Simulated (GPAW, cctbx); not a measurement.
# YS: deformation density and structure factors from DFT

Aim: compute the bonding part of the density of YS, find which reflections carry it, and see how it biases an ordinary refinement.

The structure was built from the rock-salt structure type, with a starting volume within about 10 % of a database entry's, and then relaxed; it need not be the stable form. All numbers below are calculated.

**1. Relax the structure**

The density hangs on the geometry, so cell and atoms are relaxed first, with the symmetry held. The cutoff is set higher than for the density because stress converges slowly with plane waves.

Settings: GPAW 26.7.0, PBE, 570 eV, 4×4×4 k-points, Fermi–Dirac width 0.05 eV, BFGS to 0.03 eV/Å.

```text
cell
1.0
     0.000000000    2.838316006    2.838316006
     2.838316006    0.000000000    2.838316006
     2.838316006    2.838316006    0.000000000
Y S
1 1
Direct
0.000000000 0.000000000 0.000000000
0.500000000 0.500000000 0.500000000
```

```console
$ OMP_NUM_THREADS=1 mpirun -n 4 gpaw python run.py > gpaw.log
```

```text
BFGS:    0      -12.810067        0.923526
BFGS:    1      -12.842125        0.716829
BFGS:    2      -12.885689        0.082543
BFGS:    3      -12.886384        0.005758
cell  3.9066 3.9066 3.9066  60.00 60.00 60.00
volume 42.159 A^3, largest force 0.000 eV/A, largest stress 0.04 GPa
```

After 3 steps the volume has changed by -7.8 % and the energy by -0.076 eV; the largest stress left is 0.04 GPa. It took 8.6 s on 4 cores of Arm Neoverse V2 (shared host), peak memory 0.72 GiB.

Relaxed structure: Fm-3m (no. 225), a = 5.5248 Å, b = 5.5248 Å, c = 5.5248 Å, α = 90.00°, β = 90.00°, γ = 90.00°.

| atom | mult. | x | y | z |
| --- | --- | --- | --- | --- |
| Y1 | 4 | 0 | 0 | 0 |
| S1 | 4 | 1/2 | 0 | 0 |

**2. The all-electron density**

X-rays see the whole electron density, so the PAW density is rebuilt with its core regions. Subtracting spherical free atoms from the same code cancels the cores and leaves the deformation density Δρ, the part due to bonding.

Settings: PBE, 450 eV, 6×6×6 k-points, Fermi–Dirac width 0.05 eV; primitive cell of 2 atoms.

```console
$ OMP_NUM_THREADS=1 mpirun -n 4 gpaw python run.py > gpaw.log
```

```text
|iter:   1|       0s |  -13.028005 | -0.05 |       |
|iter:   2|       0s |  -12.998103 | -1.98 | -1.27 |
|iter:   3|       0s |  -12.884144 | -1.50 | -1.31 |
...
|iter:   6|       0s |  -12.889338c| -5.94 | -3.50 |
|iter:   7|       1s |  -12.889340c| -6.96 | -3.92 |
|iter:   8|       1s |  -12.889340c| -8.21c| -4.73c|
```

```text
grid (40, 40, 40)  electrons 55.000  moved by bonding 0.369 e
deformation density beyond 0.5 A of the nuclei: max 0.049, min -0.048 e/A^3
atom        x       y       z   Voronoi charge  moment
Y 1    0.0000  0.0000  0.0000      0.260       0.00
S 2    0.5000  0.5000  0.5000     -0.260       0.00
mean inner potential of superposed free atoms 19.613 V
total magnetic moment 0.000 muB
```

Deformation density in a plane through the shortest contact of the Y atom at the origin, in 0.01 e/Å³ (clipped at ±99); x from -1.6 to 4.4 Å, y from 2.4 down to -2.4 Å:

```text
 -1   3   4  -2   .  -2   4   3  -1   0  -3   .  -2   0  -1   3
 -2   1   3   4   3   4   4   1  -1  -2   1   0   0  -2  -1   1
 -2  -1   1   3   4   3   1   0  -1  -2  -1  -1  -1  -2  -1   0
 -1  -1  -1  -1   0  -1  -1  -1  -1   1   3   4   3   1  -1  -1
  1  -1  -2   0   0   0  -2  -2   1   3   4   4   4   3   1  -2
  3  -1   0  -1   .  -2   0  -1   3   4  -2   .  -1   4   3  -1
  4   0   0   .   .   .   0   0   4   3   .   .   .   4   4  -1
  3  -1   0  -1   .  -1   0  -1   3   4  -2   .  -1   4   3  -1
  1  -1  -2   0   0   0  -2  -2   1   3   4   4   4   3   1  -2
 -1  -1  -1  -1   0  -1  -1  -1  -1   1   3   4   3   1  -1  -1
 -2  -1   1   3   4   3   1   0  -1  -2  -1  -1  -1  -2  -1   0
 -2   1   3   4   3   4   4   1  -1  -2   1   0   0  -2  -1   1
 -1   3   4  -2   .  -2   4   3  -1   0  -3   .  -2   0  -1   3
```

Atoms in or within 0.15 Å of the plane: Y (0.0, 0.0), S (2.8, 0.0) Å. Dots mark points within about 0.45 Å of a nucleus; large values next to them are atomic features.

S gains most (-0.26 e) and Y loses most (+0.26 e), as electronegativity suggests. Such charges fall far short of formal ones, since overlapping free atoms already put density on their neighbours. Along the shortest contact from the Y atom at the map's origin, Y–S at 2.76 Å, Δρ is +0.02 e/Å³ at the midpoint and highest, +0.05, 1.82 Å from Y (points within 0.5 Å of a nucleus left out): little sits at the middle, as in a polar contact, whose build-up shifts to the more electronegative atom. Point values carry grid noise of about 0.01 e/Å³. The run needed 8 iterations, 4.4 s.

**3. Structure factors**

The Fourier components of Δρ, added to those of the free atoms, give the static X-ray structure factors; the Mott–Bethe relation turns them into the Fourier components V of the potential that fast electrons feel.

```text
static structure factors of the conventional cell: F in electrons, V (Mott-Bethe) in volts
   h  k  l      d  |F| table  |F| free   |F| DFT   change   |V| free  |V| DFT  change %
   1  1  1  3.1897    80.809    80.827    80.186   -0.641     3.090    3.267      5.7
   0  2  0  2.7624   172.467   172.517   172.975    0.458     9.848    9.753     -1.0
   0  2  2  1.9533   152.255   152.287   152.090   -0.198     7.022    7.043      0.3
   1  3  1  1.6658    69.779    69.780    70.126    0.346     1.676    1.650     -1.6
   2  2  2  1.5949   139.250   139.376   139.038   -0.338     5.574    5.597      0.4
   0  4  0  1.3812   129.974   130.106   129.929   -0.177     4.661    4.670      0.2
   1  3  3  1.2675    61.253    61.378    61.422    0.043     1.337    1.335     -0.1
   0  4  2  1.2354   122.905   122.975   122.817   -0.158     4.025    4.031      0.2
   2  4  2  1.1277   117.214   117.198   117.090   -0.108     3.554    3.557      0.1
   3  3  3  1.0632    55.516    55.561    55.519   -0.042     1.120    1.121      0.1
   1  5  1  1.0632    55.516    55.561    55.417   -0.143     1.120    1.124      0.4
   0  4  4  0.9767   108.235   108.076   108.057   -0.018     2.902    2.902      0.0
   1  5  3  0.9339    51.430    51.365    51.284   -0.081     0.963    0.965      0.2
   2  4  4  0.9208   104.484   104.282   104.295    0.012     2.667    2.666     -0.0
```

The largest X-ray change is -0.64 e on 111, 0.8 % of |F|. For electrons V goes as (Z − F)/g², so a change of F counts against Z − F, which is small at low angle and wherever the atoms' terms cancel: |V| of 111 moves by +5.7 % (3.09 to 3.27 V) against -0.8 % in |F|. The last three rows change by 0.08 e or less, against 0.64 e at the top: the effect is concentrated at low angle. The tabulated Hartree–Fock atoms differ from the free DFT atoms by up to 0.20 e, so the choice of reference atom matters too.

**4. Which functional?**

The same geometry is run with other functionals, to see whether the bonding signal is larger than the spread between approximations. Free atoms are LDA for LDA and PBE otherwise, meta-GGAs and hybrids keep PBE cores; hybrids take a coarser mesh, so PBE is repeated on it.

| run | ΔF 111 (e) | ΔF 020 (e) | ΔF 131 (e) | q(S) (e) | moved (e) | time |
| --- | --- | --- | --- | --- | --- | --- |
| PBE | -0.641 | +0.458 | +0.346 | -0.260 | 0.369 | 4.4 s |
| LDA | -0.617 | +0.427 | +0.324 | -0.250 | 0.357 | 4 s |
| RPBE | -0.654 | +0.475 | +0.379 | -0.272 | 0.400 | 4.3 s |
| r2SCAN | -0.746 | +0.497 | +0.420 | -0.308 | 0.432 | 8 s |
| HSE06 4×4×4 | -0.789 | +0.354 | +0.389 | -0.305 | 0.396 | 5.3 min |
| PBE 4×4×4 | -0.645 | +0.431 | +0.349 | -0.261 | 0.366 | 3.9 s |
| PBE 300 eV | -0.642 | +0.455 | +0.348 | -0.260 | 0.360 | 3.6 s |
| PBE 650 eV | -0.642 | +0.457 | +0.345 | -0.261 | 0.374 | 5.4 s |
| PBE 3×3×3 | -0.630 | +0.506 | +0.347 | -0.258 | 0.377 | 3.9 s |
| PBE width 1.2 (unsound) | -0.441 | +0.624 | +0.286 | -0.196 | 0.356 | 4.6 s |

At the base's settings ΔF(111) spans -0.746 to -0.617 e, a spread of 20 % of the PBE value; over the three listed reflections the spread is at most 28 %, so the sign holds and the size hangs on the functional. Like for like on the coarse mesh, ΔF(111) goes from -0.645 e (PBE) to -0.789 e (HSE06), at 82 times the time; the mesh alone moves PBE by -0.004 e. The run marked unsound (smearing far too wide) misses ΔF(111) by 0.200 e. The hybrid runs use crystal symmetry and a single coarse mesh, with no separate check of either. Times are from shared hosts.

**5. What a spherical-atom refinement makes of it**

Routine crystallography fits spherical atoms. To see the bias, intensities are simulated from tabulated atoms plus the DFT change ΔF, so that bonding alone can misfit (2732 reflections of the full sphere, merged to the counts below, to 0.4 Å, 1.5 % proportional noise plus counting noise, assumed isotropic U as listed, Δρ smeared by the mean U) and refined with cctbx over different ranges.

```
                    range  data      R1  GooF  U Y1 (true 0.0064)  U S1 (true 0.0087)  largest shift (Å)  Δρ max, min (e/Å³)
                 all data    98  0.0030  1.27              0.0064              0.0087             0.0000         0.16, -0.14
 low resolution, d > 0.84    17  0.0038  2.20              0.0064              0.0087             0.0000         0.15, -0.08
     high order, d < 0.75    76  0.0025  0.99              0.0064              0.0087             0.0000         0.09, -0.10
occupancies free, d > 0.7    25  0.0035  1.91              0.0064              0.0085             0.0000         0.16, -0.10
```

With all data GooF is 1.27, diluted by the many high-angle data; the misfit shows at low resolution; the top residual peak, near noise level, lies 2.39 Å from S and 2.39 Å from S. No U is off by more than 3 s.u. at low resolution. Symmetry fixes every coordinate, so the shifts are zero by construction. With Y1 held at 1 and the scale free, the other occupancies refine to S1 0.997(0.005), within three s.u. of full.

**6. Answer**

Bonding moves 0.37 e in the primitive cell of YS and changes the structure factors of the conventional cell in the table above by at most 0.64 e (111, 0.8 %). The shortest bond, Y–S, has Δρ = +0.02 e/Å³ at its midpoint, low for a shared bond; with the charge transfer this is a polar contact. At the base's settings ΔF(111) spans -0.746 to -0.617 e, a spread of 20 % of the PBE value; over the three listed reflections the spread is at most 28 %, so the sign holds and the size hangs on the functional. With all data GooF is 1.27, diluted by the many high-angle data. Limits: static density, frozen cores, no spin–orbit coupling.

[Outputs are excerpts: Python notices, other lines and further rows are left out; steps that failed or that the build refused (PBEsol, TPSS) are not shown.]

[Logs are printed without paths, hosts, clocks, repeated set-up lines and the standing remarks that a program may print on its own settings, such as how far it seeks lower states.]
